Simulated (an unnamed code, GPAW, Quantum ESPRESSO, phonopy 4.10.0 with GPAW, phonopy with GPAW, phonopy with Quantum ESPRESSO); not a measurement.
# K3HSe (Pm-3m): converging finite-displacement phonons, part 2 of 3

Aim: how the phonons of K3HSe (Pm-3m) from displaced cells move with one setting, and at what cost.

Quantum ESPRESSO 7.5; DFT LDA, scalar-relativistic, plane waves, JTH PAW pseudopotentials (first level; the others are named where they enter).

So far, highest optical zone-centre mode (no LO-TO term) (cm⁻¹): step 5 (from forces to phonons, Quantum ESPRESSO LDA (own cell)) 211.

The structure was built from a prototype and need not be the compound's stable phase.

### Step 7. From forces to phonons, shift 0.02 Å

Level of this step: DFT LDA, scalar-relativistic, plane waves, GPAW PAW setups (phonopy 4.10.0 with GPAW).

The input, phonons.py:

```python
import numpy as np
import phonopy

ph = phonopy.load('phonopy_disp.yaml', produce_fc=False, is_nac=False)
f = np.load('forces.npy')
ph.forces = f - f.mean(axis=1, keepdims=True)
ph.produce_force_constants()
ph.symmetrize_force_constants()
ph.run_qpoints([[0, 0, 0]])
print('THz', np.round(ph.qpoints.frequencies[0], 3))
ph.set_irreps([0, 0, 0], degeneracy_tolerance=0.05)
ph.show_irreps()
```

The run is started by

```sh
python phonons.py
```

The program printed:

```text
THz [-7.767 -7.767 -7.767 -1.036 -1.036 -1.036  0.     0.     0.     3.058
  3.058  3.058  6.287  6.287  6.287]

-------------------------------
  Irreducible representations
-------------------------------
q-point: [0. 0. 0.]
Point group: m-3m
Point group at q-point: m-3m

Original rotation matrices:

     1         2         3         4         5         6
 --------  --------  --------  --------  --------  --------
  1  0  0  -1  0  0   0 -1  0   0  1  0  -1  0  0   1  0  0
  0  1  0   0 -1  0   1  0  0  -1  0  0   0 -1  0   0  1  0
  0  0  1   0  0 -1   0  0  1   0  0 -1   0  0  1   0  0 -1

     7         8         9        10        11        12
 --------  --------  --------  --------  --------  --------
[...]
13        14        15        16        17        18
 --------  --------  --------  --------  --------  --------
[...]
37        38        39        40        41        42
[...]
43        44        45        46        47        48
[...]
Transformation matrix:

 1.000  0.000  0.000
 0.000  1.000  0.000
[...]
C2        sgd       C3        S6        C4        S4
[...]
C3        S6        C2        sgd       C3        S6
[...]
C4        S4        C3        S6        C4        S4
[...]
C3        S6        C2        sgd       C3        S6
 --------  --------  --------  --------  --------  --------
[...]
C2        sgd       C3        S6        C4        S4
 --------  --------  --------  --------  --------  --------
[...]
0  0 -1   0  0  1   0  0 -1   0  0  1   0  0 -1   0  0  1
  0 -1  0   0  1  0  -1  0  0   1  0  0   0  1  0   0 -1  0

Character table:

  1 (  -7.767): T1u
    ( 3,   0.0) ( 3, 180.0) ( 1,   0.0) ( 1, 180.0) ( 1, 180.0) ( 1,   0.0)
    ( 1,   0.0) ( 1, 180.0) ( 1, 180.0) ( 1,   0.0) ( 1, 180.0) ( 1,   0.0)
    ( 1, 180.0) ( 1,   0.0) ( 1, 180.0) ( 1,   0.0) ( 0,   0.0) ( 0,   0.0)
[...]
4 (  -1.036): T2u
[...]
7 (  -0.000): T1u
[...]
10 (   3.058): T1u
[...]
13 (   6.287): T1u
[...]
( 0,   0.0) ( 0,   0.0) ( 1, 180.0) ( 1,   0.0) ( 0,   0.0) ( 0,   0.0)
    ( 1, 180.0) ( 1,   0.0) ( 0,   0.0) ( 0,   0.0) ( 1,   0.0) ( 1, 180.0)
```

The highest optical mode goes from 211.3 cm⁻¹ in the first run to 209.7 cm⁻¹ in the same cell.

### Step 8. Side by side: Quantum ESPRESSO LDA JTH PAW 40 (own cell) and GPAW LDA 650, shift 0.02 A

Modes are matched by rank at each shared wavevector, so modes of unlike symmetry can be paired where their order differs.

Numbers from this step:

```yaml
root_mean_square_difference: 0.96 cm⁻¹
largest_difference: 1.6 cm⁻¹
```

Mode numbers are those of the first run; the acoustic modes at Γ are left out. Frequencies side by side, by row:

| q (reciprocal lattice) | mode | Quantum ESPRESSO LDA JTH PAW 40 (own cell) (cm⁻¹) | GPAW LDA 650, shift 0.02 A (cm⁻¹) |
| --- | --- | --- | --- |
| 0 0 0 | 1 | -259.4 | -259.1 |
| 0 0 0 | 2 | -259.4 | -259.1 |
| 0 0 0 | 3 | -259.4 | -259.1 |
| 0 0 0 | 4 | -35.43 | -34.56 |
| 0 0 0 | 5 | -35.43 | -34.56 |
| 0 0 0 | 6 | -35.43 | -34.56 |
| 0 0 0 | 10 | 101.5 | 102 |
| 0 0 0 | 11 | 101.5 | 102 |
| 0 0 0 | 12 | 101.5 | 102 |
| 0 0 0 | 13 | 211.3 | 209.7 |
| 0 0 0 | 14 | 211.3 | 209.7 |
| 0 0 0 | 15 | 211.3 | 209.7 |

The largest difference on the solved modes is 1.60 cm⁻¹, 0.62 % of the first level's largest frequency in size.

### Step 9. Forces on displaced atoms, shift 0.001 Å

The input, forces.py:

```python
import os
import numpy as np
from ase.io import read, write
from gpaw import GPAW, PW, FermiDirac
from glob import glob
from ase.parallel import parprint, world

def calculator(label):
    return GPAW(mode=PW(650), xc='LDA', kpts={'size': (4, 4, 4), 'gamma': True}, occupations=FermiDirac(0.01),
                convergence={'forces': 1e-4, 'density': 1e-7}, maxiter=200, txt=label + '.txt')

forces = []
for name in sorted(glob('POSCAR-*')):
    atoms = read(name, format='vasp')
    atoms.calc = calculator(name.replace('POSCAR', 'disp'))
    forces.append(atoms.get_forces())
    parprint(name, 'energy', round(atoms.get_potential_energy(), 6), 'eV  largest force', round(float(abs(forces[-1]).max()), 5), 'eV/A', flush=True)
if world.rank == 0:
    np.save('forces.npy', np.array(forces))
```

The input, POSCAR:

```
H  Se K 
 1.0000000000000000
     6.0287534000000020    0.0000000000000000    0.0000000000000000
     0.0000000000000000    6.0287534000000020    0.0000000000000000
     0.0000000000000000    0.0000000000000000    6.0287534000000020
 H   Se  K  
   1   1   3
Direct
  0.0000000000000000  0.0000000000000000  0.0000000000000000
  0.5000000000000000  0.5000000000000000  0.5000000000000000
  0.5000000000000000  0.5000000000000000  0.0000000000000000
  0.5000000000000000  0.0000000000000000  0.5000000000000000
  0.0000000000000000  0.5000000000000000  0.5000000000000000
```

The input, displace.py:

```python
import phonopy
from phonopy.interface.calculator import read_crystal_structure, write_supercells_with_displacements

cell, info = read_crystal_structure('POSCAR', interface_mode='vasp')
ph = phonopy.Phonopy(cell, supercell_matrix=[1, 1, 1], primitive_matrix='P')
ph.generate_displacements(distance=0.001)
write_supercells_with_displacements('vasp', ph.supercell, ph.supercells_with_displacements)
ph.save('phonopy_disp.yaml')
print(len(ph.supercells_with_displacements), 'displaced supercells of', len(ph.supercell), 'atoms')
```

The run is started by

```sh
python displace.py
mpirun -n 4 gpaw python forces.py
```

The program printed:

```text
POSCAR-001 energy -13.971262 eV  largest force 0.00034 eV/A
POSCAR-002 energy -13.97126 eV  largest force 0.00397 eV/A
POSCAR-003 energy -13.971261 eV  largest force 0.00329 eV/A
```

The largest force components lie between 3.4e-4 and 0.0040 eV/Å; forces this small want a tight SCF.

### Step 10. Force constants by phonopy, shift 0.001 Å

phonons.py is that of step 7.

The run is started by

```sh
python phonons.py
```

The program printed:

```text
THz [-7.767 -7.767 -7.767 -1.035 -1.035 -1.035 -0.     0.     0.     3.057
  3.057  3.057  6.286  6.286  6.286]

-------------------------------
  Irreducible representations
-------------------------------
q-point: [0. 0. 0.]
Point group: m-3m
Point group at q-point: m-3m

Original rotation matrices:

     1         2         3         4         5         6
 --------  --------  --------  --------  --------  --------
  1  0  0  -1  0  0   0 -1  0   0  1  0  -1  0  0   1  0  0
  0  1  0   0 -1  0   1  0  0  -1  0  0   0 -1  0   0  1  0
  0  0  1   0  0 -1   0  0  1   0  0 -1   0  0  1   0  0 -1

     7         8         9        10        11        12
 --------  --------  --------  --------  --------  --------
[...]
13        14        15        16        17        18
 --------  --------  --------  --------  --------  --------
[...]
37        38        39        40        41        42
[...]
43        44        45        46        47        48
[...]
Transformation matrix:

 1.000  0.000  0.000
 0.000  1.000  0.000
[...]
C2        sgd       C3        S6        C4        S4
[...]
C3        S6        C2        sgd       C3        S6
[...]
C4        S4        C3        S6        C4        S4
[...]
C3        S6        C2        sgd       C3        S6
 --------  --------  --------  --------  --------  --------
[...]
C2        sgd       C3        S6        C4        S4
 --------  --------  --------  --------  --------  --------
[...]
0  0 -1   0  0  1   0  0 -1   0  0  1   0  0 -1   0  0  1
  0 -1  0   0  1  0  -1  0  0   1  0  0   0  1  0   0 -1  0

Character table:

  1 (  -7.767): T1u
    ( 3,   0.0) ( 3, 180.0) ( 1,   0.0) ( 1, 180.0) ( 1, 180.0) ( 1,   0.0)
    ( 1,   0.0) ( 1, 180.0) ( 1, 180.0) ( 1,   0.0) ( 1, 180.0) ( 1,   0.0)
    ( 1, 180.0) ( 1,   0.0) ( 1, 180.0) ( 1,   0.0) ( 0,   0.0) ( 0,   0.0)
[...]
4 (  -1.035): T2u
[...]
7 (  -0.000): T1u
[...]
10 (   3.057): T1u
[...]
13 (   6.286): T1u
[...]
( 0,   0.0) ( 0,   0.0) ( 1, 180.0) ( 1,   0.0) ( 0,   0.0) ( 0,   0.0)
    ( 1, 180.0) ( 1,   0.0) ( 0,   0.0) ( 0,   0.0) ( 1,   0.0) ( 1, 180.0)
```

The highest optical mode goes from 211.3 cm⁻¹ in the first run to 209.7 cm⁻¹ in the same cell.

### Step 11. Side by side: Quantum ESPRESSO LDA JTH PAW 40 (own cell) and GPAW LDA 650, shift 0.001 A

Modes are paired by rank here, not by symmetry.

Numbers from this step:

| Property | Result |
| --- | --- |
| root-mean-square difference | 0.99 cm⁻¹ |
| largest difference | 1.65 cm⁻¹ |

Mode numbers are those of the first run; the acoustic modes at Γ are left out. Frequencies side by side, by row:

| q (reciprocal lattice) | mode | Quantum ESPRESSO LDA JTH PAW 40 (own cell) (cm⁻¹) | GPAW LDA 650, shift 0.001 A (cm⁻¹) |
| --- | --- | --- | --- |
| 0 0 0 | 1 | -259.4 | -259.1 |
| 0 0 0 | 2 | -259.4 | -259.1 |
| 0 0 0 | 3 | -259.4 | -259.1 |
| 0 0 0 | 4 | -35.43 | -34.51 |
| 0 0 0 | 5 | -35.43 | -34.51 |
| 0 0 0 | 6 | -35.43 | -34.51 |
| 0 0 0 | 10 | 101.5 | 102 |
| 0 0 0 | 11 | 101.5 | 102 |
| 0 0 0 | 12 | 101.5 | 102 |
| 0 0 0 | 13 | 211.3 | 209.7 |
| 0 0 0 | 14 | 211.3 | 209.7 |
| 0 0 0 | 15 | 211.3 | 209.7 |

The largest difference on the solved modes is 1.65 cm⁻¹, 0.64 % of the first level's largest frequency in size.

### Step 12. Forces on displaced atoms, shift 0.005 Å

forces.py is that of step 9.

POSCAR is that of step 9.

displace.py, as its differences from that of step 9:

```diff
@@ -5,3 +5,3 @@
 ph = phonopy.Phonopy(cell, supercell_matrix=[1, 1, 1], primitive_matrix='P')
-ph.generate_displacements(distance=0.001)
+ph.generate_displacements(distance=0.005)
 write_supercells_with_displacements('vasp', ph.supercell, ph.supercells_with_displacements)
```

The run is started by

```sh
python displace.py
mpirun -n 4 gpaw python forces.py
```

The program printed:

```text
POSCAR-001 energy -13.971265 eV  largest force 0.00169 eV/A
POSCAR-002 energy -13.971212 eV  largest force 0.01988 eV/A
POSCAR-003 energy -13.971233 eV  largest force 0.01647 eV/A
```

The largest force components lie between 0.0017 and 0.020 eV/Å; forces this small want a tight SCF.

### Step 13. From forces to phonons, shift 0.005 Å

phonons.py is that of step 10.

The run is started by

```sh
python phonons.py
```

The program printed:

```text
THz [-7.767 -7.767 -7.767 -1.035 -1.035 -1.035 -0.    -0.    -0.     3.057
  3.057  3.057  6.286  6.286  6.286]

-------------------------------
  Irreducible representations
-------------------------------
q-point: [0. 0. 0.]
Point group: m-3m
Point group at q-point: m-3m

Original rotation matrices:

     1         2         3         4         5         6
 --------  --------  --------  --------  --------  --------
  1  0  0  -1  0  0   0 -1  0   0  1  0  -1  0  0   1  0  0
  0  1  0   0 -1  0   1  0  0  -1  0  0   0 -1  0   0  1  0
  0  0  1   0  0 -1   0  0  1   0  0 -1   0  0  1   0  0 -1

     7         8         9        10        11        12
 --------  --------  --------  --------  --------  --------
[...]
13        14        15        16        17        18
 --------  --------  --------  --------  --------  --------
[...]
37        38        39        40        41        42
[...]
43        44        45        46        47        48
[...]
Transformation matrix:

 1.000  0.000  0.000
 0.000  1.000  0.000
[...]
C2        sgd       C3        S6        C4        S4
[...]
C3        S6        C2        sgd       C3        S6
[...]
C4        S4        C3        S6        C4        S4
[...]
C3        S6        C2        sgd       C3        S6
 --------  --------  --------  --------  --------  --------
[...]
C2        sgd       C3        S6        C4        S4
 --------  --------  --------  --------  --------  --------
[...]
0  0 -1   0  0  1   0  0 -1   0  0  1   0  0 -1   0  0  1
  0 -1  0   0  1  0  -1  0  0   1  0  0   0  1  0   0 -1  0

Character table:

  1 (  -7.767): T1u
    ( 3,   0.0) ( 3, 180.0) ( 1,   0.0) ( 1, 180.0) ( 1, 180.0) ( 1,   0.0)
    ( 1,   0.0) ( 1, 180.0) ( 1, 180.0) ( 1,   0.0) ( 1, 180.0) ( 1,   0.0)
    ( 1, 180.0) ( 1,   0.0) ( 1, 180.0) ( 1,   0.0) ( 0,   0.0) ( 0,   0.0)
[...]
4 (  -1.035): T2u
[...]
7 (  -0.000): T1u
[...]
10 (   3.057): T1u
[...]
13 (   6.286): T1u
[...]
( 0,   0.0) ( 0,   0.0) ( 1, 180.0) ( 1,   0.0) ( 0,   0.0) ( 0,   0.0)
    ( 1, 180.0) ( 1,   0.0) ( 0,   0.0) ( 0,   0.0) ( 1,   0.0) ( 1, 180.0)
```

The highest optical mode goes from 211.3 cm⁻¹ in the first run to 209.7 cm⁻¹ in the same cell.

### Step 14. Side by side: Quantum ESPRESSO LDA JTH PAW 40 (own cell) and GPAW LDA 650, shift 0.005 A

Modes are paired by rank here, not by symmetry.

Mode numbers are those of the first run; the acoustic modes at Γ are left out. Frequencies side by side, by row:

| q (reciprocal lattice) | mode | Quantum ESPRESSO LDA JTH PAW 40 (own cell) (cm⁻¹) | GPAW LDA 650, shift 0.005 A (cm⁻¹) |
| --- | --- | --- | --- |
| 0 0 0 | 1 | -259.4 | -259.1 |
| 0 0 0 | 2 | -259.4 | -259.1 |
| 0 0 0 | 3 | -259.4 | -259.1 |
| 0 0 0 | 4 | -35.43 | -34.52 |
| 0 0 0 | 5 | -35.43 | -34.52 |
| 0 0 0 | 6 | -35.43 | -34.52 |
| 0 0 0 | 10 | 101.5 | 102 |
| 0 0 0 | 11 | 101.5 | 102 |
| 0 0 0 | 12 | 101.5 | 102 |
| 0 0 0 | 13 | 211.3 | 209.7 |
| 0 0 0 | 14 | 211.3 | 209.7 |
| 0 0 0 | 15 | 211.3 | 209.7 |

The largest difference on the solved modes is 1.65 cm⁻¹, 0.64 % of the first level's largest frequency in size.

### Step 15. Displaced cells, shift 0.05 Å

forces.py is that of step 12.

POSCAR is that of step 12.

displace.py, as its differences from that of step 12:

```diff
@@ -5,3 +5,3 @@
 ph = phonopy.Phonopy(cell, supercell_matrix=[1, 1, 1], primitive_matrix='P')
-ph.generate_displacements(distance=0.005)
+ph.generate_displacements(distance=0.05)
 write_supercells_with_displacements('vasp', ph.supercell, ph.supercells_with_displacements)
```

The run is started by

```sh
python displace.py
mpirun -n 4 gpaw python forces.py
```

The program printed:

```text
POSCAR-001 energy -13.971536 eV  largest force 0.01693 eV/A
POSCAR-002 energy -13.96628 eV  largest force 0.19983 eV/A
POSCAR-003 energy -13.968394 eV  largest force 0.16497 eV/A
```

The largest force components lie between 0.017 and 0.20 eV/Å.

### Step 16. From forces to phonons, shift 0.05 Å

phonons.py is that of step 13.

The run is started by

```sh
python phonons.py
```

The program printed:

```text
THz [-7.766 -7.766 -7.766 -1.044 -1.044 -1.044 -0.    -0.     0.     3.06
  3.06   3.06   6.294  6.294  6.294]

-------------------------------
  Irreducible representations
-------------------------------
q-point: [0. 0. 0.]
Point group: m-3m
Point group at q-point: m-3m

Original rotation matrices:

     1         2         3         4         5         6
 --------  --------  --------  --------  --------  --------
  1  0  0  -1  0  0   0 -1  0   0  1  0  -1  0  0   1  0  0
  0  1  0   0 -1  0   1  0  0  -1  0  0   0 -1  0   0  1  0
  0  0  1   0  0 -1   0  0  1   0  0 -1   0  0  1   0  0 -1

     7         8         9        10        11        12
 --------  --------  --------  --------  --------  --------
[...]
13        14        15        16        17        18
 --------  --------  --------  --------  --------  --------
[...]
37        38        39        40        41        42
[...]
43        44        45        46        47        48
[...]
Transformation matrix:

 1.000  0.000  0.000
 0.000  1.000  0.000
[...]
C2        sgd       C3        S6        C4        S4
[...]
C3        S6        C2        sgd       C3        S6
[...]
C4        S4        C3        S6        C4        S4
[...]
C3        S6        C2        sgd       C3        S6
 --------  --------  --------  --------  --------  --------
[...]
C2        sgd       C3        S6        C4        S4
 --------  --------  --------  --------  --------  --------
[...]
0  0 -1   0  0  1   0  0 -1   0  0  1   0  0 -1   0  0  1
  0 -1  0   0  1  0  -1  0  0   1  0  0   0  1  0   0 -1  0

Character table:

  1 (  -7.766): T1u
    ( 3,   0.0) ( 3, 180.0) ( 1,   0.0) ( 1, 180.0) ( 1, 180.0) ( 1,   0.0)
    ( 1,   0.0) ( 1, 180.0) ( 1, 180.0) ( 1,   0.0) ( 1, 180.0) ( 1,   0.0)
    ( 1, 180.0) ( 1,   0.0) ( 1, 180.0) ( 1,   0.0) ( 0,   0.0) ( 0,   0.0)
[...]
4 (  -1.044): T2u
[...]
7 (  -0.000): T1u
[...]
10 (   3.060): T1u
[...]
13 (   6.294): T1u
[...]
( 0,   0.0) ( 0,   0.0) ( 1, 180.0) ( 1,   0.0) ( 0,   0.0) ( 0,   0.0)
    ( 1, 180.0) ( 1,   0.0) ( 0,   0.0) ( 0,   0.0) ( 1,   0.0) ( 1, 180.0)
```

The highest optical mode goes from 211.3 cm⁻¹ in the first run to 209.9 cm⁻¹ in the same cell.

### Step 17. The two compared: Quantum ESPRESSO LDA JTH PAW 40 (own cell) and GPAW LDA 650, shift 0.05 A

Modes are paired by rank here, not by symmetry.

Numbers from this step:

| Item | Value |
| --- | --- |
| root-mean-square difference | 0.83 cm⁻¹ |
| largest difference | 1.37 cm⁻¹ |

Mode numbers are those of the first run; the acoustic modes at Γ are left out. Frequencies side by side, by row:

| q (reciprocal lattice) | mode | Quantum ESPRESSO LDA JTH PAW 40 (own cell) (cm⁻¹) | GPAW LDA 650, shift 0.05 A (cm⁻¹) |
| --- | --- | --- | --- |
| 0 0 0 | 1 | -259.4 | -259 |
| 0 0 0 | 2 | -259.4 | -259 |
| 0 0 0 | 3 | -259.4 | -259 |
| 0 0 0 | 4 | -35.43 | -34.82 |
| 0 0 0 | 5 | -35.43 | -34.82 |
| 0 0 0 | 6 | -35.43 | -34.82 |
| 0 0 0 | 10 | 101.5 | 102.1 |
| 0 0 0 | 11 | 101.5 | 102.1 |
| 0 0 0 | 12 | 101.5 | 102.1 |
| 0 0 0 | 13 | 211.3 | 209.9 |
| 0 0 0 | 14 | 211.3 | 209.9 |
| 0 0 0 | 15 | 211.3 | 209.9 |

The largest difference on the solved modes is 1.37 cm⁻¹, 0.53 % of the first level's largest frequency in size.

### Step 18. Forces on displaced atoms, shift 0.1 Å

forces.py is that of step 15.

POSCAR is that of step 15.

displace.py, as its differences from that of step 15:

```diff
@@ -5,3 +5,3 @@
 ph = phonopy.Phonopy(cell, supercell_matrix=[1, 1, 1], primitive_matrix='P')
-ph.generate_displacements(distance=0.05)
+ph.generate_displacements(distance=0.1)
 write_supercells_with_displacements('vasp', ph.supercell, ph.supercells_with_displacements)
```

The run is started by

```sh
python displace.py
mpirun -n 4 gpaw python forces.py
```

The program printed:

```text
POSCAR-001 energy -13.972355 eV  largest force 0.03382 eV/A
POSCAR-002 energy -13.951173 eV  largest force 0.40605 eV/A
POSCAR-003 energy -13.959774 eV  largest force 0.33145 eV/A
```

The largest force components lie between 0.034 and 0.41 eV/Å.

### Step 19. Force constants by phonopy, shift 0.1 Å

phonons.py is that of step 16.

The run is started by

```sh
python phonons.py
```

The program printed:

```text
THz [-7.761 -7.761 -7.761 -1.071 -1.071 -1.071 -0.     0.     0.     3.068
  3.068  3.068  6.319  6.319  6.319]

-------------------------------
  Irreducible representations
-------------------------------
q-point: [0. 0. 0.]
Point group: m-3m
Point group at q-point: m-3m

Original rotation matrices:

     1         2         3         4         5         6
 --------  --------  --------  --------  --------  --------
  1  0  0  -1  0  0   0 -1  0   0  1  0  -1  0  0   1  0  0
  0  1  0   0 -1  0   1  0  0  -1  0  0   0 -1  0   0  1  0
  0  0  1   0  0 -1   0  0  1   0  0 -1   0  0  1   0  0 -1

     7         8         9        10        11        12
 --------  --------  --------  --------  --------  --------
[...]
13        14        15        16        17        18
 --------  --------  --------  --------  --------  --------
[...]
37        38        39        40        41        42
[...]
43        44        45        46        47        48
[...]
Transformation matrix:

 1.000  0.000  0.000
 0.000  1.000  0.000
[...]
C2        sgd       C3        S6        C4        S4
[...]
C3        S6        C2        sgd       C3        S6
[...]
C4        S4        C3        S6        C4        S4
[...]
C3        S6        C2        sgd       C3        S6
 --------  --------  --------  --------  --------  --------
[...]
C2        sgd       C3        S6        C4        S4
 --------  --------  --------  --------  --------  --------
[...]
0  0 -1   0  0  1   0  0 -1   0  0  1   0  0 -1   0  0  1
  0 -1  0   0  1  0  -1  0  0   1  0  0   0  1  0   0 -1  0

Character table:

  1 (  -7.761): T1u
    ( 3,   0.0) ( 3, 180.0) ( 1,   0.0) ( 1, 180.0) ( 1, 180.0) ( 1,   0.0)
    ( 1,   0.0) ( 1, 180.0) ( 1, 180.0) ( 1,   0.0) ( 1, 180.0) ( 1,   0.0)
    ( 1, 180.0) ( 1,   0.0) ( 1, 180.0) ( 1,   0.0) ( 0,   0.0) ( 0,   0.0)
[...]
4 (  -1.071): T2u
[...]
7 (  -0.000): T1u
[...]
10 (   3.068): T1u
[...]
13 (   6.319): T1u
[...]
( 0,   0.0) ( 0,   0.0) ( 1, 180.0) ( 1,   0.0) ( 0,   0.0) ( 0,   0.0)
    ( 1, 180.0) ( 1,   0.0) ( 0,   0.0) ( 0,   0.0) ( 1,   0.0) ( 1, 180.0)
```

The highest optical mode goes from 211.3 cm⁻¹ in the first run to 210.8 cm⁻¹ in the same cell.

[end of part 2 of 3]

[Host names and launcher messages were left out of these logs when they were recorded.]

[Logs are printed without paths, hosts, clocks, repeated set-up lines and the standing remarks that a program may print on its own settings, such as how far it seeks lower states.]

[Hosts, paths, dates, database ids (printed as entryN), source tags and the programs' standing remarks are cut or masked in the printed files.]
